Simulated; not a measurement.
System: C3N4 (graphitic carbon nitride, triazine, flat).

The cell holds 7 atoms: 3 C and 4 N. Its edges and angles: a = 4.782 Å, b = 4.782 Å, c = 23.200 Å, α = 90.0°, β = 90.0°, γ = 120.0°. Vacuum lies along c.

```xyz
7
Lattice="4.7817 0.0000 0.0000 -2.3908 4.1410 0.0000 0.0000 0.0000 23.2000" Properties=species:S:1:pos:R:3
C    -1.1242    3.4920   11.6000
C     2.3908    1.2981   11.6000
C     1.1242    3.4920   11.6000
N     1.2203    0.6758   11.6000
N     0.0000    2.7894   11.6000
N     3.5614    0.6758   11.6000
N     2.3908    2.7607   11.6000
```

The structure was relaxed with PBE. The runs that relaxed it are not among those shown.

Gaps computed with an electronic-structure code without a self-energy: PBE 1.64 eV, HSE06 3.24 eV and PBE0 4.01 eV.

Q: Estimate the G0W0@PBE gap with 3×3×1 mesh, 546 empty bands, screening to 65 eV, PAW set soft_1 files.

About 4.21 eV: on its mesh the run moves the gap from 1.64 eV by +2.57 eV. Among the scalar-relativistic levels given, PBE0 is nearest (−0.20 eV). Bands and cutoff are finite, so the gap is not at the basis limit. The miss can reach some tenths of an eV and take either sign; the mesh is an error of its own. The mesh in the plane is coarse for a sheet; gap and any exciton binding can still move on denser ones.

Measured cost of this study's runs, whether or not they are used above (C3N4, 7 atoms, cutoff 420 eV), all on 4 threads of Arm Neoverse V1, shared host:

| run | level | k-mesh | empty bands | screening cutoff | frequencies | wall time |
| --- | --- | --- | --- | --- | --- | --- |
| SCF and bands | PBE | 6×6×1 | – | – | – | 6 s |
| G0W0 | PBE | 3×3×1 | 546 | 65 eV | contour deformation | 1.8 min |
| SCF and bands | HSE06 | 3×3×1 | – | – | – | 42 s |
| SCF and bands | PBE0 | 3×3×1 | – | – | – | 39 s |

[Paths, hosts, dates, memory and timing lines, banners, echoed tables and standing remarks are left out of the program output.]

[Logs are printed without paths, hosts, clocks, repeated set-up lines and the standing remarks that a program may print on its own settings, such as how far it seeks lower states.]

[Runs of the session that timed out or met a known fault of the program may be left out.]

[Cells called generated may have been cut or substituted from an entry of the Crystallography Open Database or the Materials Project.]

[Hosts, paths, dates, database ids (printed as entryN), source tags and the programs' standing remarks are cut or masked in the printed files.]
